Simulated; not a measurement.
# Scatterers in a linear Ti chain, part 4 of 7

Aim: how strongly do single defects scatter electrons in this chain?

DFT PBEsol, plane waves, PAW; relaxation of a chain's period (the session's first sound run).

So far, conductance of the junction (G₀): step 5 (transmission between the leads, 14 atoms, cutoff 420 eV …) 0.679.

### 7. Relaxing the junction, 13 atoms, cutoff 420 eV, PAW set soft 2

This step: DFT PBEsol, plane waves, PAW; relaxation of a junction in a chain, ends held.

System of this step: linear Ti chain, S placed at the side, top site. The cell holds 13 atoms: 12 Ti and 1 S. Cell: a = 7.500 Å, b = 7.500 Å, c = 31.024 Å, α = 90.0°, β = 90.0°, γ = 90.0°. Regions: held atoms, 7 atoms (7 Ti); free atoms, 6 atoms (5 Ti and 1 S). Vacuum lies along a and b. The structure's axis is c.

6 atoms at the defect are free to relax, while 7 stay where the perfect chain has them, so that the ends still repeat as a lead.

Input file input.yaml:

```yaml
crystal:
  lattice:
    - [7.5, 0.0, 0.0]
    - [0.0, 7.5, 0.0]
    - [0.0, 0.0, 31.0240591218]
  atoms:
    - { symbol: Ti, position: [0.5, 0.5, 0.0], spin: 1.91 }
    - { symbol: Ti, position: [0.5, 0.5, 0.083333333], spin: 1.91 }
    - { symbol: Ti, position: [0.5, 0.5, 0.166666667], spin: 1.91 }
    - { symbol: Ti, position: [0.5, 0.5, 0.25], spin: 1.91 }
    - { symbol: Ti, position: [0.5, 0.5, 0.333333333], spin: 1.91 }
    - { symbol: Ti, position: [0.5, 0.5, 0.416666667], spin: 1.91 }
    - { symbol: Ti, position: [0.5, 0.5, 0.5], spin: 1.91 }
    - { symbol: Ti, position: [0.5, 0.5, 0.583333333], spin: 1.91 }
    - { symbol: Ti, position: [0.5, 0.5, 0.666666667], spin: 1.91 }
    - { symbol: Ti, position: [0.5, 0.5, 0.75], spin: 1.91 }
    - { symbol: Ti, position: [0.5, 0.5, 0.833333333], spin: 1.91 }
    - { symbol: Ti, position: [0.5, 0.5, 0.916666667], spin: 1.91 }
    - { symbol: S, position: [0.5, 0.842733333, 0.5] }
magnetization:
  spin_polarized: true
kpoints:
  mp_grid: { grid: [1, 1, 2] }
scf:
  occupations: { method: fermi_dirac, width: 0.05 }
hamiltonian:
  xc: pbesol
relax:
  constraints: [{ sites: [0, 1, 2, 3, 9, 10, 11] }]
  f_tol: 0.03
  max_steps: 40
```

Launch:

```
> dft run input.yaml --threads 4 --pin off --max-ram 8192MiB --backend cpu --events-out ev --progress --plain --runs-dir out
```

Numbers of over 12 decimals in the logs are rounded to 6 here.

The program printed:

```text
[...]
Crystal: 13 atoms, lattice volume = 1745.103 Å³
Basis set: ecut = 420 eV, 34151 PW (Γ), exchange–correlation on 108×108×432 points (8 copies of the dense FFT grid, shifted against one another)
Bands: 104, of which v1, the nominal top of the filled ones, is band 75 counted from 1 (74 counted from 0)
Symmetry: 4 space group operations
[...]
k-points: 2
[...]
Starting moments: Σ|m| = 22.92 μB on 12 of 13 sites
[...]
SCF iter   1: F=—  HF=-30520.311867 eV  |F-HF|=—  |Δ(HF+E_count)|=         —  Δρ=1.25e-2 (↑1.12e-2 ↓1.25e-2)  dr2=2.57e1  dr2_m=1.63e-1  M=23.856 μB ∫|m|=23.954 μB  β_m=0.30  ethr=3.10e-3  ⟨swp⟩=7.8  Hψ=1734  notcnv=0
[...]
SCF iter  19: F=-30525.255796 eV  HF=-30525.255798 eV  |F-HF|=2.79e-6  |Δ(HF+E_count)|=   2.16e-6  Δρ=8.77e-6 (↑8.77e-6 ↓1.96e-6)  dr2=3.22e-6  dr2_m=3.52e-7  M=34.942 μB ∫|m|=35.416 μB  ethr=2.34e-9  ⟨swp⟩=2.2  Hψ=1309  notcnv=0
at 2 of the mixer's solves, the last at iteration 12, it left a direction of its history that read negative out of its fit and stepped the other way along it
SCF 1 converged in 19 iterations: F = -30525.255796 eV  dr2 = 3.22e-6
[...]
relax step   1: F+E_penalty+E_count = -30525.25579559 eV  Δ(F+E_penalty+E_count) = +0.000e0 eV  max|allowed force component| = 3.748e0 eV/Å  Δτ_max = 0.0000 Å  (19 SCF iters, dr2 threshold 2.25e-5 eV, accepted)
[...]
SCF iter   7: F=-30526.174299 eV  HF=-30526.174342 eV  |F-HF|=4.31e-5  |Δ(HF+E_count)|=   3.18e-5  Δρ=4.15e-5 (↑4.15e-5 ↓8.86e-6)  dr2=5.58e-5  dr2_m=7.67e-6  M=34.907 μB ∫|m|=35.181 μB  ethr=4.89e-8  ⟨swp⟩=3.8  Hψ=1586  notcnv=0
SCF 2 converged in 7 iterations: F = -30526.174299 eV  dr2 = 5.58e-5
[...]
relax step   2: F+E_penalty+E_count = -30526.17429857 eV  Δ(F+E_penalty+E_count) = -9.185e-1 eV  max|allowed force component| = 2.705e0 eV/Å  Δτ_max = 0.1945 Å  (7 SCF iters, dr2 threshold 1.00e-4 eV, accepted)
SCF iter   1: F=—  HF=-30526.404864 eV  |F-HF|=—  |Δ(HF+E_count)|=         —  Δρ=2.60e-3 (↑2.60e-3 ↓2.09e-3)  dr2=5.76e-1  dr2_m=3.25e-2  M=34.874 μB ∫|m|=35.186 μB  β_m=0.30  ethr=3.00e-3  ⟨swp⟩=3.8  Hψ=994  notcnv=0  defer=14
[...]
SCF iter   8: F=-30526.512568 eV  HF=-30526.512576 eV  |F-HF|=8.65e-6  |Δ(HF+E_count)|=   1.68e-5  Δρ=2.24e-5 (↑2.24e-5 ↓6.29e-6)  dr2=1.37e-5  dr2_m=2.44e-6  M=34.853 μB ∫|m|=35.028 μB  ethr=1.64e-8  ⟨swp⟩=2.5  Hψ=1394  notcnv=0
SCF 3 converged in 8 iterations: F = -30526.512568 eV  dr2 = 1.37e-5
relax step   3: F+E_penalty+E_count = -30526.51256765 eV  Δ(F+E_penalty+E_count) = -3.383e-1 eV  max|allowed force component| = 2.101e0 eV/Å  Δτ_max = 0.1946 Å  (8 SCF iters, dr2 threshold 1.00e-4 eV, accepted)
[... from here on, the SCF cycles and remarks between the steps are left out ...]
relax step   4: F+E_penalty+E_count = -30526.97390668 eV  Δ(F+E_penalty+E_count) = -4.613e-1 eV  max|allowed force component| = 7.974e-1 eV/Å  Δτ_max = 0.1944 Å  (8 SCF iters, dr2 threshold 1.00e-4 eV, accepted)
relax step   5: F+E_penalty+E_count = -30527.44635329 eV  Δ(F+E_penalty+E_count) = -4.724e-1 eV  max|allowed force component| = 5.904e-1 eV/Å  Δτ_max = 0.1908 Å  (8 SCF iters, dr2 threshold 9.15e-5 eV, accepted)
relax step   6: F+E_penalty+E_count = -30527.87163090 eV  Δ(F+E_penalty+E_count) = -4.253e-1 eV  max|allowed force component| = 5.612e-1 eV/Å  Δτ_max = 0.1950 Å  (8 SCF iters, dr2 threshold 5.02e-5 eV, accepted)
relax step   7: F+E_penalty+E_count = -30528.19729710 eV  Δ(F+E_penalty+E_count) = -3.257e-1 eV  max|allowed force component| = 5.737e-1 eV/Å  Δτ_max = 0.1950 Å  (11 SCF iters, dr2 threshold 1.00e-4 eV, accepted)
relax step   8: F+E_penalty+E_count = -30528.39392135 eV  Δ(F+E_penalty+E_count) = -1.966e-1 eV  max|allowed force component| = 2.672e-1 eV/Å  Δτ_max = 0.1950 Å  (19 SCF iters, dr2 threshold 1.00e-4 eV, accepted)
relax step   9: F+E_penalty+E_count = -30528.47912217 eV  Δ(F+E_penalty+E_count) = -8.520e-2 eV  max|allowed force component| = 1.821e-1 eV/Å  Δτ_max = 0.1953 Å  (11 SCF iters, dr2 threshold 1.55e-5 eV, accepted)
relax step  10: F+E_penalty+E_count = -30528.52602377 eV  Δ(F+E_penalty+E_count) = -4.690e-2 eV  max|allowed force component| = 3.092e-1 eV/Å  Δτ_max = 0.2000 Å  (10 SCF iters, dr2 threshold 7.19e-6 eV, accepted)
relax step  11: F+E_penalty+E_count = -30528.59988399 eV  Δ(F+E_penalty+E_count) = -7.386e-2 eV  max|allowed force component| = 3.674e-1 eV/Å  Δτ_max = 0.1950 Å  (9 SCF iters, dr2 threshold 4.44e-5 eV, accepted)
relax step  12: F+E_penalty+E_count = -30528.62807061 eV  Δ(F+E_penalty+E_count) = -2.819e-2 eV  max|allowed force component| = 3.184e-1 eV/Å  Δτ_max = 0.1913 Å  (8 SCF iters, dr2 threshold 1.00e-4 eV, accepted)
relax step  13: F+E_penalty+E_count = -30528.64386492 eV  Δ(F+E_penalty+E_count) = -1.579e-2 eV  max|allowed force component| = 1.577e-1 eV/Å  Δτ_max = 0.1950 Å  (9 SCF iters, dr2 threshold 7.61e-5 eV, accepted)
relax step  14: F+E_penalty+E_count = -30528.65457254 eV  Δ(F+E_penalty+E_count) = -1.071e-2 eV  max|allowed force component| = 8.243e-2 eV/Å  Δτ_max = 0.1141 Å  (10 SCF iters, dr2 threshold 6.09e-6 eV, accepted)
relax step  15: F+E_penalty+E_count = -30528.66041245 eV  Δ(F+E_penalty+E_count) = -5.840e-3 eV  max|allowed force component| = 1.875e-2 eV/Å  Δτ_max = 0.1726 Å  (11 SCF iters, dr2 threshold 1.67e-6 eV, accepted)
relax step  16: F+E_penalty+E_count = -30528.66041298 eV  Δ(F+E_penalty+E_count) = -5.242e-7 eV  max|allowed force component| = 1.866e-2 eV/Å  Δτ_max = 0.0000 Å  (3 SCF iters, accepted)
relax step  17: F+E_penalty+E_count = -30528.66792508 eV  Δ(F+E_penalty+E_count) = -7.512e-3 eV  max|allowed force component| = 8.671e-2 eV/Å  Δτ_max = 0.1946 Å  (13 SCF iters, accepted)
relax step  18: F+E_penalty+E_count = -30528.86637147 eV  Δ(F+E_penalty+E_count) = -1.984e-1 eV  max|allowed force component| = 6.292e-1 eV/Å  Δτ_max = 0.1919 Å  (22 SCF iters, dr2 threshold 7.45e-6 eV, accepted)
relax step  19: F+E_penalty+E_count = -30529.14529983 eV  Δ(F+E_penalty+E_count) = -2.789e-1 eV  max|allowed force component| = 7.047e-1 eV/Å  Δτ_max = 0.1945 Å  (10 SCF iters, dr2 threshold 1.00e-4 eV, accepted)
relax step  20: F+E_penalty+E_count = -30529.62024944 eV  Δ(F+E_penalty+E_count) = -4.749e-1 eV  max|allowed force component| = 1.027e0 eV/Å  Δτ_max = 0.1946 Å  (14 SCF iters, dr2 threshold 1.00e-4 eV, accepted)
relax step  21: F+E_penalty+E_count = -30530.16471789 eV  Δ(F+E_penalty+E_count) = -5.445e-1 eV  max|allowed force component| = 8.806e-1 eV/Å  Δτ_max = 0.1905 Å  (20 SCF iters, dr2 threshold 1.00e-4 eV, accepted)
relax step  22: F+E_penalty+E_count = -30530.47000126 eV  Δ(F+E_penalty+E_count) = -3.053e-1 eV  max|allowed force component| = 1.531e0 eV/Å  Δτ_max = 0.1950 Å  (20 SCF iters, dr2 threshold 1.00e-4 eV, accepted)
relax step  23: F+E_penalty+E_count = -30530.74097471 eV  Δ(F+E_penalty+E_count) = -2.710e-1 eV  max|allowed force component| = 5.310e-1 eV/Å  Δτ_max = 0.1948 Å  (20 SCF iters, dr2 threshold 1.00e-4 eV, accepted)
relax step  24: F+E_penalty+E_count = -30530.73322641 eV  Δ(F+E_penalty+E_count) = +7.748e-3 eV  max|allowed force component| = 9.192e-1 eV/Å  Δτ_max = 0.0972 Å  (18 SCF iters, dr2 threshold 3.39e-5 eV, rejected (line search))
relax step  25: F+E_penalty+E_count = -30530.78775502 eV  Δ(F+E_penalty+E_count) = -4.678e-2 eV  max|allowed force component| = 1.442e-1 eV/Å  Δτ_max = 0.0486 Å  (25 SCF iters, accepted)
relax step  26: F+E_penalty+E_count = -30530.79068166 eV  Δ(F+E_penalty+E_count) = -2.927e-3 eV  max|allowed force component| = 1.823e-1 eV/Å  Δτ_max = 0.0600 Å  (20 SCF iters, dr2 threshold 1.53e-6 eV, accepted)
relax step  27: F+E_penalty+E_count = -30530.79521920 eV  Δ(F+E_penalty+E_count) = -4.538e-3 eV  max|allowed force component| = 5.280e-2 eV/Å  Δτ_max = 0.0587 Å  (19 SCF iters, dr2 threshold 2.45e-6 eV, accepted)
relax step  28: F+E_penalty+E_count = -30530.79770746 eV  Δ(F+E_penalty+E_count) = -2.488e-3 eV  max|allowed force component| = 4.189e-2 eV/Å  Δτ_max = 0.0887 Å  (26 SCF iters, accepted)
relax step  29: F+E_penalty+E_count = -30530.80156698 eV  Δ(F+E_penalty+E_count) = -3.860e-3 eV  max|allowed force component| = 1.198e-1 eV/Å  Δτ_max = 0.1960 Å  (29 SCF iters, accepted)
relax step  30: F+E_penalty+E_count = -30530.80470975 eV  Δ(F+E_penalty+E_count) = -3.143e-3 eV  max|allowed force component| = 9.585e-2 eV/Å  Δτ_max = 0.1901 Å  (19 SCF iters, dr2 threshold 9.03e-6 eV, accepted)
relax step  31: F+E_penalty+E_count = -30530.80603418 eV  Δ(F+E_penalty+E_count) = -1.324e-3 eV  max|allowed force component| = 2.544e-2 eV/Å  Δτ_max = 0.1101 Å  (16 SCF iters, dr2 threshold 5.88e-6 eV, accepted)
relax step  32: F+E_penalty+E_count = -30530.80604105 eV  Δ(F+E_penalty+E_count) = -6.875e-6 eV  max|allowed force component| = 2.561e-2 eV/Å  Δτ_max = 0.0000 Å  (14 SCF iters, accepted)
relax step  33: F+E_penalty+E_count = -30530.80611514 eV  Δ(F+E_penalty+E_count) = -7.409e-5 eV  max|allowed force component| = 7.511e-2 eV/Å  Δτ_max = 0.1951 Å  (31 SCF iters, accepted)
relax step  34: F+E_penalty+E_count = -30530.80644500 eV  Δ(F+E_penalty+E_count) = -3.299e-4 eV  max|allowed force component| = 1.065e-2 eV/Å  Δτ_max = 0.0582 Å  (17 SCF iters, dr2 threshold 5.64e-6 eV, accepted)
[...]
SCF iter   9: F=-30530.806451 eV  HF=-30530.806451 eV  |F-HF|=3.16e-8  |Δ(HF+E_count)|=   4.69e-9  Δρ=8.82e-7 (↑8.82e-7 ↓2.52e-7)  dr2=3.62e-8  dr2_m=3.28e-9  M=23.343 μB ∫|m|=23.833 μB  ethr=2.03e-11  ⟨swp⟩=1.5  Hψ=1002  notcnv=0
[...]
SCF 35 converged in 9 iterations: F = -30530.806451 eV  dr2 = 3.62e-8
relax step  35: F+E_penalty+E_count = -30530.80645135 eV  Δ(F+E_penalty+E_count) = -6.348e-6 eV  max|allowed force component| = 1.099e-2 eV/Å  Δτ_max = 0.0000 Å  (9 SCF iters, accepted)
[...]
an SCF from ferrimagnetic starting moments (2.10, 2.14, 2.08, 2.16, 1.91, 1.91, 1.91, -1.91, -1.91, 2.16, 2.08, 2.14, 0.00 Bohr magnetons, atom by atom) was not made, so that it is not known whether that order lies lower: the deck asks for what bars it, or types moments that do (magnetization.spin_polarized, in the input reference, names some of the keys), or the run goes by scf.lower_state_search: light, the default, which as a rule tries one only behind a close that has lost an order of both signs, or on which an open d or half-filled 4f shell of a PAW file has lost a moment that was set nearer to Hund's than to what is left; [rest of the remark cut]
SCF converged after 9 iterations
Magnetization: 23.3434 μB (86.6717 up, 63.3283 down)
Absolute magnetization: 23.8440 μB (∫|ρ↑−ρ↓|, with the PAW one-centre terms)
[...]
Per-site moments (μB) at R_I (Å): [(1.918068, 1.066452), (1.948759, 1.066452), (1.896529, 1.066452), (1.975487, 1.066452), (0.269306, 0.792960), (0.290755, 0.792960), (-0.028825, 0.953973), (0.290755, 0.792960), (0.269306, 0.792960), (1.975487, 1.066452), (1.896529, 1.066452), (1.948759, 1.066452), (-0.013329, 0.946208)]
Free energy (F): -30530.806451 eV
[...]
Internal energy: -30530.627373 eV  (E = F + TS)
E sigma→0 (E₀):  -30530.716912 eV
Entropy (-TS):   -0.179079 eV (-13.775 meV/atom)
Fermi energy:    -1.172931 eV
[...]
--- Forces (eV/Å), atoms counted from 1 ---
  atom   1  Ti    -0.00000000     0.00068135    -0.00000000
  atom   2  Ti     0.00000000    -0.00023408    -0.04263511
  atom   3  Ti    -0.00000000     0.00018097     0.76307322
  atom   4  Ti     0.00000000    -0.00038300    -0.50116395
  atom   5  Ti     0.00000000    -0.00528010    -0.00509967
  atom   6  Ti    -0.00000000    -0.00529494     0.00718295
  atom   7  Ti    -0.00000000     0.01098586     0.00000000
  atom   8  Ti     0.00000000    -0.00529494    -0.00718295
  atom   9  Ti    -0.00000000    -0.00528010     0.00509967
  atom  10  Ti    -0.00000000    -0.00038300     0.50116395
  atom  11  Ti     0.00000000     0.00018097    -0.76307322
  atom  12  Ti    -0.00000000    -0.00023408     0.04263511
  atom  13  S      0.00000000     0.01027172     0.00000000
  max |Σ_I F_I| component: 8.34e-5 eV/Å
--- Band table (eV) ---
  k-point 0 ↑: bands = [... 71 lower, -1.8378, -1.8131, -1.7200, -1.6777, -1.6523, -1.6515, -1.5991, -1.5437, ... 25 higher]
  k-point 1 ↑: bands = [... 71 lower, -1.8772, -1.8012, -1.7207, -1.6523, -1.6507, -1.5992, -1.5961, -1.5437, ... 25 higher]
  k-point 0 ↓: bands = [... 71 lower, -0.5259, -0.5253, -0.5180, -0.4798, -0.2070, -0.2059, -0.1259, -0.1069, ... 25 higher]
  k-point 1 ↓: bands = [... 71 lower, -0.5260, -0.5254, -0.5110, -0.4730, -0.2436, -0.2074, -0.2067, -0.1233, ... 25 higher]
--- Relaxed structure (35 steps of the walk, 34 accepted, 0 SCFs on fresh bases) ---
  F+E_penalty+E_count = -30530.80645135 eV   max|allowed force component| = 1.099e-2 eV/Å
  atoms:
    - { symbol: Ti, position: [0.5, 0.5, 0.0] }
    - { symbol: Ti, position: [0.5, 0.5, 0.083333] }
    - { symbol: Ti, position: [0.5, 0.5, 0.166666667] }
    - { symbol: Ti, position: [0.5, 0.5, 0.250000] }
    - { symbol: Ti, position: [0.5, 0.387431, 0.424064] }
    - { symbol: Ti, position: [0.5, 0.643043, 0.428634] }
    - { symbol: Ti, position: [0.5, 0.414639, 0.500000] }
    - { symbol: Ti, position: [0.5, 0.643043, 0.571366] }
    - { symbol: Ti, position: [0.5, 0.387431, 0.575936] }
    - { symbol: Ti, position: [0.5, 0.5, 0.75] }
    - { symbol: Ti, position: [0.5, 0.5, 0.833333] }
    - { symbol: Ti, position: [0.5, 0.5, 0.916667] }
    - { symbol: S, position: [0.5, 0.722994, 0.500000] }
```

It took 4.2 min on 4 threads of AMD EPYC 9R45, shared host; peak memory 3.5 GiB.

Relaxation path (22 of 35):

| step | energy less that of the first step (eV) | largest force component (eV/Å) |
| --- | --- | --- |
| 1 | 0.0000 | 3.7477 |
| 3 | -1.2568 | 2.1013 |
| 4 | -1.7181 | 0.7974 |
| 6 | -2.6158 | 0.5612 |
| 7 | -2.9415 | 0.5737 |
| 9 | -3.2233 | 0.1821 |
| 11 | -3.3441 | 0.3674 |
| 12 | -3.3723 | 0.3184 |
| 14 | -3.3988 | 0.0824 |
| 16 | -3.4046 | 0.0187 |
| 17 | -3.4121 | 0.0867 |
| 19 | -3.8895 | 0.7047 |
| 20 | -4.3645 | 1.0266 |
| 22 | -5.2142 | 1.5305 |
| 24 | -5.4774 | 0.9192 |
| 25 | -5.5320 | 0.1442 |
| 27 | -5.5394 | 0.0528 |
| 29 | -5.5458 | 0.1198 |
| 30 | -5.5489 | 0.0958 |
| 32 | -5.5502 | 0.0256 |
| 33 | -5.5503 | 0.0751 |
| 35 | -5.5507 | 0.0110 |

Relaxation step 24 was tried and not accepted.

Forces are held to the 4 operations that the run works with; a distortion that breaks them can't arise in this run.

The atoms that moved most (Å):

| atom | dx | dy | dz | length |
| --- | --- | --- | --- | --- |
| Ti9 | 0.000 | -0.844 | -2.815 | 2.939 |
| Ti5 | 0.000 | -0.844 | 2.815 | 2.939 |
| Ti8 | 0.000 | 1.073 | -0.371 | 1.135 |
| Ti6 | 0.000 | 1.073 | 0.371 | 1.135 |
| S13 | 0.000 | -0.898 | 0.000 | 0.898 |
| Ti7 | 0.000 | -0.640 | 0.000 | 0.640 |

This step gave:

* energy at zero smearing: -30530.7169 eV
* total moment: 23.34 μB
* absolute moment: 23.84 μB

Site moment by atom:

| atom | site moment (μB) |
| --- | --- |
| Ti1 | 1.92 |
| Ti2 | 1.95 |
| Ti3 | 1.90 |
| Ti4 | 1.98 |
| Ti5 | 0.27 |
| Ti6 | 0.29 |
| Ti7 | -0.03 |
| Ti8 | 0.29 |
| Ti9 | 0.27 |
| Ti10 | 1.98 |
| Ti11 | 1.90 |
| Ti12 | 1.95 |
| S13 | -0.01 |

The largest force component on a free atom ends at 0.011 eV/Å, under the limit of 0.03. S ends nearest to Ti at 2.29 Å, Ti at 2.29 Å and Ti at 2.31 Å. 5 atoms of the wire itself, hydrogen apart, moved by over 0.45 Å, up to 2.94 Å.

(Continued in part 5 of 7.)

[Logs are printed without paths, hosts, clocks, repeated set-up lines and the standing remarks that a program may print on its own settings, such as how far it seeks lower states.]

[Hosts, paths, dates, database ids (printed as entryN), source tags and the programs' standing remarks are cut or masked in the printed files.]
